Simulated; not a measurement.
## Au(111) / 4 layers Pt(111) / Au(111): conductance against the thread count

Aim: how far does the thread count move the conductance of Au(111) / 4 layers Pt(111) / Au(111), and what does each rung cost?

Method: plane-wave DFT, PBE, PAW files; ballistic transport by layer matching (Landauer), zero bias.

Most raw output is cut from this account.

### 1. The structure

The cell holds 12 atoms: 8 Au and 4 Pt. Its edges and angles: a = 2.884 Å, b = 2.884 Å, c = 27.212 Å, α = 90.0°, β = 90.0°, γ = 120.0°. It derives from Au and Pt. Regions: lead, 8 atoms (8 Au); films, 4 atoms (4 Pt). The structure is stacked along c, and the current runs across the ab planes.

As a file:

```cif
data_structure
_symmetry_space_group_name_H-M 'P 1'
_symmetry_Int_Tables_number 1
_cell_length_a 2.8838
_cell_length_b 2.8838
_cell_length_c 27.2121
_cell_angle_alpha 90.000
_cell_angle_beta 90.000
_cell_angle_gamma 120.000
_cell_volume 195.98
loop_
_atom_site_label
_atom_site_type_symbol
_atom_site_fract_x
_atom_site_fract_y
_atom_site_fract_z
_atom_site_occupancy
Au1 Au 0.00000 0.00000 0.04326 1
Au2 Au 0.33333 0.66667 0.12979 1
Au3 Au 0.66667 0.33333 0.21632 1
Au4 Au 0.00000 0.00000 0.30284 1
Pt5 Pt 0.33333 0.66667 0.38458 1
Pt6 Pt 0.66667 0.33333 0.46153 1
Pt7 Pt 0.00000 0.00000 0.53847 1
Pt8 Pt 0.33333 0.66667 0.61542 1
Au9 Au 0.66667 0.33333 0.69716 1
Au10 Au 0.00000 0.00000 0.78368 1
Au11 Au 0.33333 0.66667 0.87021 1
Au12 Au 0.66667 0.33333 0.95674 1
```

### 2. Rung 1

This rung of a ladder sets the thread count to 1. Energies from -0.27 to 0.27 eV in steps of 0.036 eV cover the slope of the Fermi function at 300 K, so the program can form a conductance.

input.yaml reads:

```yaml
crystal:
  lattice:
    - [2.8837582304, 0.0, 0.0]
    - [-1.4418791152, 2.4974078859, 0.0]
    - [0.0, 0.0, 27.2120769994]
  atoms:
    - { symbol: Au, position: [0.0, 0.0, 0.043263488] }
    - { symbol: Au, position: [0.3333333333, 0.6666666667, 0.1297904641] }
    - { symbol: Au, position: [0.6666666667, 0.3333333333, 0.2163174402] }
    - { symbol: Au, position: [0.0, 0.0, 0.3028444162] }
    - { symbol: Pt, position: [0.3333333333, 0.6666666667, 0.3845809282] }
    - { symbol: Pt, position: [0.6666666667, 0.3333333333, 0.4615269761] }
    - { symbol: Pt, position: [0.0, 0.0, 0.5384730239] }
    - { symbol: Pt, position: [0.3333333333, 0.6666666667, 0.6154190718] }
    - { symbol: Au, position: [0.6666666667, 0.3333333333, 0.6971555838] }
    - { symbol: Au, position: [0.0, 0.0, 0.7836825598] }
    - { symbol: Au, position: [0.3333333333, 0.6666666667, 0.8702095359] }
    - { symbol: Au, position: [0.6666666667, 0.3333333333, 0.956736512] }
kpoints:
  mp_grid: { grid: [13, 13, 1] }
hamiltonian:
  xc: pbe
scf:
  occupations: { method: fermi_dirac, width: 0.1 }
output:
  transmission:
    leads: [[0, 1]]
    kmesh: [20, 20]
    e_range: [-0.27, 0.27]
    de: 0.036
```

Command:

```bash
$ dft run input.yaml --threads 1 --pin off --max-ram 12288MiB --backend cpu --events-out ev --progress --plain --runs-dir out
```

The job ended after 2.7 min (1 thread of Arm Neoverse N1, shared host; peak memory 0.67 GiB).

Numbers from this step:

| Property | Result |
| --- | --- |
| free energy | -155286.1927 eV |
| energy at zero smearing | -155286.0669 eV |
| Fermi energy | 21.57 eV |
| cell area | 7.202 Å² |
| step of the lead's potential | 9.5 meV |
| ballistic conductance of the lead | 8.63e14 S/m² |
| estimated errors of the lead's conductance | 0, 7.1, 0 % (band edges, k-mesh, distance from neutral) |
| lead conductance per cell | 0.8026 G₀ |
| conductance of the junction | 6.64e14 S/m² |
| junction conductance per cell | 0.6171 G₀ |
| estimated errors of the junction's conductance | 0.1, 0, 6.5, 4.1, 1.1 % (energy step, band edges, k-mesh, leads' steps, distance from neutral) |
| area resistance that the stack adds (contact term taken off, spin by spin) | 0.3480 fΩ m² |

Per spin. Table of transmission, zone mean by energy, zero at the Fermi level:

```tsv
energy (eV)	transmission, zone mean
-0.270	0.639
-0.234	0.698
-0.198	0.665
-0.162	0.665
-0.126	0.644
-0.090	0.637
-0.054	0.614
-0.018	0.612
0.018	0.612
0.054	0.635
0.090	0.618
0.126	0.625
0.162	0.620
0.198	0.559
0.234	0.578
0.270	0.583
```

Per spin. The open channels, zone mean, lead stays at 0.802 for energy from -0.27 to 0.27 eV.

Transmission over k1 and k2. At -0.0180 eV from the Fermi level (the log's summary may quote the solved energy on the other side of it).

Values, 12 rows by 16 columns, each cell a mean:
```
0.329 0.837 0.970 0.936 0.797 0.823 0.958 0.941 0.744 0.318 0.050 0.000 0.000 0.000 0.000 0.000
0.280 0.968 0.992 0.981 0.818 0.944 0.853 0.936 0.992 0.924 0.477 0.046 0.000 0.000 0.000 0.000
0.163 0.853 0.865 0.932 0.949 0.926 0.961 0.921 0.981 0.891 0.881 0.525 0.006 0.000 0.000 0.000
0.182 0.823 0.939 0.923 0.936 0.921 0.841 0.895 0.895 0.916 0.953 0.907 0.718 0.229 0.013 0.000
0.378 0.959 0.865 0.882 0.946 0.845 0.754 0.589 0.601 0.837 0.920 0.909 0.823 0.894 0.544 0.098
0.489 0.863 0.993 0.978 0.944 0.901 0.720 0.127 0.052 0.446 0.815 0.908 0.971 0.993 0.970 0.576
0.192 0.318 0.861 0.974 0.848 0.916 0.882 0.759 0.251 0.413 0.782 0.870 0.931 0.891 0.932 0.940
0.088 0.025 0.173 0.634 0.871 0.947 0.945 0.921 0.816 0.827 0.838 0.896 0.967 0.927 0.929 0.891
0.007 0.000 0.000 0.000 0.381 0.840 0.841 0.891 0.951 0.909 0.944 0.923 0.940 0.866 0.868 0.743
0.026 0.000 0.000 0.000 0.000 0.229 0.810 0.984 0.989 0.891 0.904 0.921 0.869 0.988 0.977 0.945
0.187 0.000 0.000 0.000 0.000 0.006 0.238 0.687 0.943 0.946 0.937 0.859 0.876 0.967 0.983 0.892
0.353 0.130 0.104 0.010 0.007 0.020 0.131 0.161 0.599 0.502 0.479 0.306 0.302 0.395 0.503 0.407
```
Columns: k1 (b1) from -0.5 to 0.45; rows upwards: k2 (b2) from -0.5 to 0.45.

The lead's potential steps by 9.5 meV from period to period, small in itself. The program estimates the junction's conductance to 6.5 % from the k-mesh, 1.1 % from the leads' distance from neutral and 4.1 % from their steps.

By hand: 1/G − 1/G_lead = 1/0.6639 − 1/0.8635 = 0.348 fΩ m² with G in 10¹⁵ S/m².

### 3. Rung 2

This rung of a ladder sets the thread count to 2.

input.yaml is that of step 2.

Command:

```bash
$ dft run input.yaml --threads 2 --pin off --max-ram 12288MiB --backend cpu --events-out ev --progress --plain --runs-dir out
```

Run time: 2 min. Hardware: 2 threads; peak memory 0.77 GiB.

Per spin. The transmission, zone mean by energy, zero at the Fermi level:

```tsv
energy (eV)	transmission, zone mean
-0.270	0.639
-0.234	0.698
-0.198	0.665
-0.162	0.665
-0.126	0.644
-0.090	0.637
-0.054	0.614
-0.018	0.612
0.018	0.612
0.054	0.635
0.090	0.618
0.126	0.625
0.162	0.620
0.198	0.559
0.234	0.578
0.270	0.583
```

The conductance of the junction is 6.6e14 S/m², 0 % under the 6.6e14 S/m² of the last finished run, within the error estimates, leads' steps apart, of 6.5 and 6.5 %.

### 4. Rung 3

This rung of a ladder sets the thread count to 4.

input.yaml is that of step 3.

Command:

```bash
$ dft run input.yaml --threads 4 --pin off --max-ram 12288MiB --backend cpu --events-out ev --progress --plain --runs-dir out
```

Wall time 44 s (4 threads); peak memory 0.98 GiB.

Per spin. Transmission, zone mean against energy, zero at the Fermi level:

```tsv
energy (eV)	transmission, zone mean
-0.270	0.639
-0.234	0.698
-0.198	0.665
-0.162	0.665
-0.126	0.644
-0.090	0.637
-0.054	0.614
-0.018	0.612
0.018	0.612
0.054	0.635
0.090	0.618
0.126	0.625
0.162	0.620
0.198	0.559
0.234	0.578
0.270	0.583
```

The conductance of the junction is 6.6e14 S/m², 0 % under the 6.6e14 S/m² of the last finished run, within the error estimates, leads' steps apart, of 6.5 and 6.5 %.

### 5. Rung 4

This rung of a ladder sets the thread count to 8.

input.yaml is that of step 4.

Command:

```bash
$ dft run input.yaml --threads 8 --pin off --max-ram 12288MiB --backend cpu --events-out ev --progress --plain --runs-dir out
```

Wall time 25 s (8 threads); peak memory 1.3 GiB; 2.7 min of CPU time.

The conductance of the junction is 6.6e14 S/m², 0 % under the 6.6e14 S/m² of the last finished run, within the error estimates, leads' steps apart, of 6.5 and 6.5 %.

### 6. The ladder

Times are wall times on the hardware named with each run. The series side by side:

```tsv
no.	rung	conductance of the junction (S/m²)	area resistance that the stack adds (contact term taken off, spin by spin) (fΩ m²)	time	memory (GiB)
1	1	6.64e14	0.3480	2.7 min	0.67
2	2	6.64e14	0.3480	2 min	0.77
3	4	6.64e14	0.3480	44 s	0.98
4	8	6.64e14	0.3480	25 s	1.3
```

The runs together. The transmission, zone mean, 1 = 2 = 4 = 8 by energy, zero at the Fermi level:

```tsv
energy (eV)	transmission, zone mean, 1 = 2 = 4 = 8
-0.270	0.639
-0.234	0.698
-0.198	0.665
-0.162	0.665
-0.126	0.644
-0.090	0.637
-0.054	0.614
-0.018	0.612
0.018	0.612
0.054	0.635
0.090	0.618
0.126	0.625
0.162	0.620
0.198	0.559
0.234	0.578
0.270	0.583
```

### 7. Results

```
conductance, thread count 1 : 0.6639×10¹⁵ S/m²
conductance, thread count 2 : 0.6639×10¹⁵ S/m²
conductance, thread count 4 : 0.6639×10¹⁵ S/m²
conductance, thread count 8 : 0.6639×10¹⁵ S/m²
```

Over the ladder the conductance spans 0 %. From 1 to 8 threads the wall time goes from 2.7 min to 25 s, a factor of 6.4; the host was shared, so this is rough. The conductance moves by 0 % at most.

[Logs are printed without paths, hosts, clocks, repeated set-up lines and the standing remarks that a program may print on its own settings, such as how far it seeks lower states.]

[Hosts, paths, dates, database ids (printed as entryN), source tags and the programs' standing remarks are cut or masked in the printed files.]
